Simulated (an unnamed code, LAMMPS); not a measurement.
# Amorphous carbon (208 atoms) in motion

Wanted: a short trajectory of amorphous carbon (208 atoms) with its pair distributions.

Program: the unnamed code. Level of theory: Kohn-Sham DFT, PBE, PAW (set soft_2), plane waves. Results are calculated unless marked as measured.

## Step 1: Starting point

The cell holds 208 atoms: 208 C. Cell: a = 11.642 Å, b = 11.642 Å, c = 11.642 Å, α = 90.0°, β = 90.0°, γ = 90.0°. 208 atoms (208 C) placed at random at 2.63 g/cm³, melted at 6000 K for 10 ps at fixed volume with the Erhart-Albe potential (Erhart and Albe, Phys. Rev. B 71, 035211 (2005)). Quenched from 6000 K to 700 K at 200 K/ps and fixed volume, held 5 ps.

Limits known from the start: The quench rate of 200 K/ps is many orders above laboratory rates, so the cell is likely richer in defects and strain than a real sample. The starting topology of bonds comes from the classical model. The Brillouin zone is sampled at Γ only, in a cell whose shortest periodic width is 12 Å.

## Step 2: The classical run that made the cell

A classical potential supplies the starting structure, since it reaches far longer times than DFT.

This step: classical MD, Erhart-Albe potential (Erhart and Albe, Phys. Rev. B 71, 035211 (2005)) (LAMMPS 22 Jul 2025 - Update 4).

Contents of in.lmp:

```
# melt-quench of C208
units metal
atom_style atomic
boundary p p p
region box block 0 11.6422 0 11.6422 0 11.6422
create_box 1 box
mass 1 12.0110   # C
create_atoms 1 random 208 80388 NULL overlap 1.41 maxtry 2000
pair_style tersoff
pair_coeff * * SiC_Erhart-Albe.tersoff C
neigh_modify delay 0 every 1 check yes
thermo_style custom step time temp pe press density
thermo_modify norm yes
timestep 0.0005
thermo 100
min_style cg
minimize 1e-4 1e-4 200 2000
reset_timestep 0
velocity all create 6000 80389 mom yes dist gaussian
fix lim all nve/limit 0.05
fix lan all langevin 6000 6000 0.05 80390 zero yes
thermo 500
run 1000 post no
unfix lim
unfix lan
thermo 3333
fix md all nvt temp 6000 6000 0.05
run 20000 post no
unfix md
thermo 5300
fix md all nvt temp 6000 700 0.05
run 53000 post no
unfix md
thermo 5000
fix md all nvt temp 700 700 0.05
run 10000 post no
unfix md
write_dump all custom glass.dump id type xs ys zs modify sort id
```

Launch:

```
$ lmp -in in.lmp -log none -nocite
```

Numbers of over 12 decimals in the logs are rounded to 6 here.

The program printed:

```text
LAMMPS (22 Jul 2025 - Update 4)
Created orthogonal box = (0 0 0) to (11.6422 11.6422 11.6422)
Created 208 atoms
   Step          Time           Temp          PotEng         Press         Density
         0   0              0             -2.8499655      230988.89      2.6289746
        47   0.0235         0             -5.8154682      52225.832      2.6289746
Minimization stats:
  Stopping criterion = energy tolerance
  Energy initial, next-to-last, final =
       -2.849965513755  -5.81546006494359  -5.81546822871144
  Force two-norm initial, final = 175.02842 42.35357
  Iterations, force evaluations = 47 76
   Step          Time           Temp          PotEng         Press         Density
         0   0              6000          -5.8154682      160893.45      2.6289746
       500   0.25           6156.0937     -5.8525038      234646.63      2.6289746
[... 5 lines left out ...]
      6666   3.333          6104.5624     -5.9758492      277640.89      2.6289746
      9999   4.9995         6283.3524     -6.0026414      257397.07      2.6289746
     13332   6.666          5733.4745     -6.0680644      204956.2       2.6289746
     16665   8.3325         5057.7391     -6.0370621      324941.91      2.6289746
     19998   9.999          6251.4063     -5.9896069      242869.46      2.6289746
[... 1 line left out ...]
   Step          Time           Temp          PotEng         Press         Density
[... 12 lines left out ...]
   Step          Time           Temp          PotEng         Press         Density
     74000   37             688.25925     -6.9624826      18013.984      2.6289746
     75000   37.5           752.47415     -6.9547283      29239.457      2.6289746
     80000   40             710.8281      -6.9672865      34553.515      2.6289746
     84000   42             723.92742     -6.9651319      21117.799      2.6289746
```

## Step 3: Single point at the start

The forces at the start show how far the geometry lies from a minimum of this functional.

Contents of input.yaml:

```yaml
crystal:
  lattice:
    - [11.6422, 0.0, 0.0]
    - [0.0, 11.6422, 0.0]
    - [0.0, 0.0, 11.6422]
  atoms:
    - { symbol: C, position: [0.03363, 0.83298, 0.162] }
    - { symbol: C, position: [0.35632, 0.14243, 0.00881] }
    - { symbol: C, position: [0.33911, 0.21688, 0.67737] }
    - { symbol: C, position: [0.93321, 0.08306, 0.2996] }
    - { symbol: C, position: [0.1489, 0.87419, 0.173] }
    - { symbol: C, position: [0.80758, 0.77953, 0.75153] }
    - { symbol: C, position: [0.75794, 0.37604, 0.14225] }
    - { symbol: C, position: [0.85293, 0.34292, 0.40099] }
    - { symbol: C, position: [0.8595, 0.99639, 0.53553] }
    - { symbol: C, position: [0.9565, 0.42123, 0.53722] }
    - { symbol: C, position: [0.65954, 0.04512, 0.9503] }
    - { symbol: C, position: [0.17066, 0.29019, 0.06894] }
    - { symbol: C, position: [0.61387, 0.40298, 0.79852] }
    - { symbol: C, position: [0.39888, 0.8883, 0.43842] }
    - { symbol: C, position: [0.38446, 0.84675, 0.67147] }
    - { symbol: C, position: [0.19163, 0.62596, 0.49154] }
    - { symbol: C, position: [0.0714, 0.82532, 0.44132] }
    - { symbol: C, position: [0.12326, 0.85651, 0.55418] }
    - { symbol: C, position: [0.06647, 0.9211, 0.35668] }
    - { symbol: C, position: [0.40861, 0.42014, 0.74481] }
    - { symbol: C, position: [0.55445, 0.3525, 0.05951] }
    - { symbol: C, position: [0.53145, 0.16903, 0.59879] }
    - { symbol: C, position: [0.5488, 0.51903, 0.38663] }
    - { symbol: C, position: [0.31308, 0.20463, 0.45827] }
    - { symbol: C, position: [0.67336, 0.81773, 0.56922] }
    - { symbol: C, position: [0.58872, 0.63683, 0.40735] }
    - { symbol: C, position: [0.5213, 0.10916, 0.70518] }
    - { symbol: C, position: [0.71789, 0.65423, 0.39481] }
    - { symbol: C, position: [0.12244, 0.81115, 0.76472] }
    - { symbol: C, position: [0.84271, 0.69317, 0.01196] }
    - { symbol: C, position: [0.09691, 0.26364, 0.46854] }
    - { symbol: C, position: [0.90362, 0.97193, 0.79185] }
    [... 170 atom lines left out ...]
    - { symbol: C, position: [0.04969, 0.12415, 0.11388] }
    - { symbol: C, position: [0.30418, 0.02533, 0.82345] }
    - { symbol: C, position: [0.13668, 0.53037, 0.30364] }
    - { symbol: C, position: [0.95393, 0.63967, 0.50828] }
    - { symbol: C, position: [0.47176, 0.55597, 0.87927] }
    - { symbol: C, position: [0.31854, 0.50451, 0.70965] }
kpoints:
  mp_grid: { grid: [1, 1, 1] }
hamiltonian:
  xc: pbe
scf:
  occupations: { method: fermi_dirac, width: 0.025 }
output:
  forces: true
```

Launch:

```
$ dft run input.yaml --threads 4 --pin off --max-ram 8192MiB --backend cpu --events-out ev --progress --plain --runs-dir out
```

The program printed:

```text
Engine: dft, aarch64-unknown-linux-gnu
Pseudopotentials: kind: paw
Pseudopotential: C, paw, valence charge 4, recommended cutoff 420 eV (normal), C.paw
[... 5 lines on functional and potentials left out ...]
Crystal: 208 atoms, lattice volume = 1577.993 Å³
Basis set: ecut = 420 eV, 31031 PW (Γ), exchange–correlation on 160×160×160 points (8 copies of the dense FFT grid, shifted against one another)
Bands: 624, of which v1, the nominal top of the filled ones, is band 416 counted from 1 (415 counted from 0)
Symmetry: 1 space group operations
Space group: P1 (ITA 1), of the structure as read, at distance tolerance 1.2e-4 Å
k-points: 1
[... 3 lines on functional and potentials left out ...]
Initial density: superposition of atomic densities (neutral atoms: chi_scale 0, normalization atom), corrected by the library's trained network
Initial wavefunctions: pseudopotential atomic-orbital guess
Functional: x = pbe(κ = 0.804, μ = 0.219515), c = pbe(β = 0.066725)
SCF iter   1: F=—  HF=-51979.037300 eV  |F-HF|=—  |Δ(HF+E_count)|=         —  Δρ=1.56e-2  dr2=7.18e0  ethr=1.77e-3  ⟨swp⟩=6.0  Hψ=2509  notcnv=0  defer=173
preconditioner: auto → Kerker (q_TF=auto, 2.452 Å⁻¹)  [metal: Δε(μ)=0.017 eV  Ē_g=14.141 eV  σ=0.025 eV  W_gap=0.17  n_scr=388 (ndim 8)  ℏωp=27.0 eV  f_vac=0.004  D(μ)=58.12/eV (n_scr^D=460)]
SCF iter   2: F=—  HF=-51978.448429 eV  |F-HF|=—  |Δ(HF+E_count)|=   5.89e-1  Δρ=8.10e-3  dr2=2.66e0  ethr=8.63e-4  ⟨swp⟩=1.0  Hψ=718  notcnv=0  defer=173
SCF iter   3: F=—  HF=-51978.125643 eV  |F-HF|=—  |Δ(HF+E_count)|=   3.23e-1  Δρ=1.80e-3  dr2=1.66e-1  ethr=3.20e-4  ⟨swp⟩=3.0  Hψ=741  notcnv=0  defer=178
SCF iter   4: F=—  HF=-51978.107476 eV  |F-HF|=—  |Δ(HF+E_count)|=   1.82e-2  Δρ=6.30e-4  dr2=2.36e-2  ethr=1.99e-5  ⟨swp⟩=3.0  Hψ=761  notcnv=0  defer=178
SCF iter   5: F=—  HF=-51978.106126 eV  |F-HF|=—  |Δ(HF+E_count)|=   1.35e-3  Δρ=2.95e-4  dr2=3.51e-3  ethr=2.83e-6  ⟨swp⟩=2.0  Hψ=497  notcnv=0  defer=178
SCF iter   6: F=—  HF=-51978.106127 eV  |F-HF|=—  |Δ(HF+E_count)|=   3.24e-7  Δρ=1.14e-4  dr2=5.08e-4  ethr=4.22e-7  ⟨swp⟩=3.0  Hψ=854  notcnv=0  defer=178
SCF iter   7: F=—  HF=-51978.106176 eV  |F-HF|=—  |Δ(HF+E_count)|=   4.96e-5  Δρ=3.24e-5  dr2=5.38e-5  ethr=6.11e-8  ⟨swp⟩=3.0  Hψ=657  notcnv=0  defer=178
SCF iter   8: F=—  HF=-51978.106269 eV  |F-HF|=—  |Δ(HF+E_count)|=   9.27e-5  Δρ=1.28e-5  dr2=8.39e-6  ethr=6.47e-9  ⟨swp⟩=3.0  Hψ=1036  notcnv=0  defer=178
SCF iter   9: F=—  HF=-51978.106270 eV  |F-HF|=—  |Δ(HF+E_count)|=   6.69e-7  Δρ=5.78e-6  dr2=1.28e-6  ethr=1.01e-9  ⟨swp⟩=2.0  Hψ=525  notcnv=0  defer=178
SCF iter  10: F=—  HF=-51978.106270 eV  |F-HF|=—  |Δ(HF+E_count)|=   1.14e-7  Δρ=2.59e-6  dr2=2.21e-7  ethr=1.53e-10  ⟨swp⟩=3.0  Hψ=839  notcnv=0  defer=178
SCF iter  11: F=-51978.106270 eV  HF=-51978.106270 eV  |F-HF|=1.18e-8  |Δ(HF+E_count)|=   2.09e-8  Δρ=8.82e-7  dr2=3.20e-8  ethr=1.20e-11  ⟨swp⟩=3.0  Hψ=1419  notcnv=0
SCF 1 converged in 11 iterations: F = -51978.106270 eV  dr2 = 3.20e-8
  greatest PAW one-centre occupation: 0.690 electrons in one spin orbital (limit 2), on the C atom at site 191 (counted from 0), in its partial waves of l = 0
SCF converged after 11 iterations
Free energy (F): -51978.106270 eV
Harris-Foulkes:  -51978.106270 eV  (|F-HF|=1.18e-8)
Internal energy: -51977.979786 eV  (E = F + TS)
E sigma→0 (E₀):  -51978.043028 eV
Entropy (-TS):   -0.126483 eV (-0.608 meV/atom)
Fermi energy:    9.046346 eV
--- Per-component energies (eV) ---
  E_band       = 253.261721
  E_kinetic    = 18479.304666
  E_local      = -22662.840166  (includes V_loc(G=0)·N_el)
  E_nonlocal   = 5585.353946
  E_hartree    = 6204.630582
  E_xc         = -9878.048527
  E_vxc        = -12233.849655  (∫ρ·V_xc dr)
  E_paw        = -20590.205689  (= ΣΔE_a)
  E_vpaw       = -1323.970863  (= ΣTr[D̂ρ^β])
  E_aug_tail   = 0.001489  (compensation charges beyond the density's cutoff)
  E_ewald      = -29116.176088
  E_smearing   = -0.126483  (= −TS)
  E_closure    = 0.000000  (closes the sum)
  Σ components = -51978.106270   (vs F -51978.106270, Δ=0.00e0)
--- Forces (eV/Å), atoms counted from 1 ---
  atom   1  C     -0.95746009     0.37941453    -1.60749368
  atom   2  C      0.78466867    -0.37194021    -0.28327559
  atom   3  C      1.16072728     1.53428777    -1.84056521
  atom   4  C     -0.93638737    -2.39109917    -0.44675564
  atom   5  C      0.42358371     2.29860673     2.55681233
  atom   6  C     -2.19411170    -1.97044870     3.24817480
  atom   7  C     -0.10080985     1.18015437    -3.37800045
  atom   8  C     -0.61088436     1.27499709    -3.67903999
  atom   9  C      0.98099043    -0.38865276    -0.93527430
  atom  10  C      1.49319158     0.56831287    -0.54050689
  atom  11  C     -2.77680007    -0.48364157     1.32407345
  atom  12  C      0.70067959     2.90425777    -0.90632111
  atom  13  C      1.73560702    -1.34691123    -0.44215903
  atom  14  C     -1.63082537     2.13096322    -0.59757444
[...]
atom 207  C      1.43337650     2.06221232     2.67617772
  atom 208  C      2.65651860     0.88243596     0.47466926
  max |Σ_I F_I| component: 1.72e-5 eV/Å
```

It took 28 s on 4 threads of Arm Neoverse V2, shared host; peak memory 2.5 GiB.

Reading the cycles: dr2 is the Hartree energy of the density residual (eV), the measure of convergence; HF is the Harris–Foulkes estimate of the energy, which meets the free energy F at convergence.

Read from the output:

- free energy: -51978.1063 eV
- free energy per atom: -249.8947 eV/atom
- SCF cycles: 11
- r.m.s. force component: 1.571 eV/Å
- longest force: 7.087 eV/Å
- Fermi energy: 9.046 eV

The r.m.s. force component of 1.6 eV/Å sets the starting point.

Neighbours are counted within 1.85 Å (C-C).

Length of the force by element and coordination:

```csv
element,coordination,atoms,mean length of the force (eV/Å),spread,least,most
C,all,208,2.46,1.16,0.217,7.09
C,2,3,3.02,0.103,2.94,3.16
C,3,174,2.54,1.18,0.437,7.09
C,4,31,1.97,0.952,0.217,3.82
```

[end of part 1 of 3]

[Logs are printed without paths, hosts, clocks, repeated set-up lines and the standing remarks that a program may print on its own settings, such as how far it seeks lower states.]

[Hosts, paths, dates, database ids (printed as entryN), source tags and the programs' standing remarks are cut or masked in the printed files.]
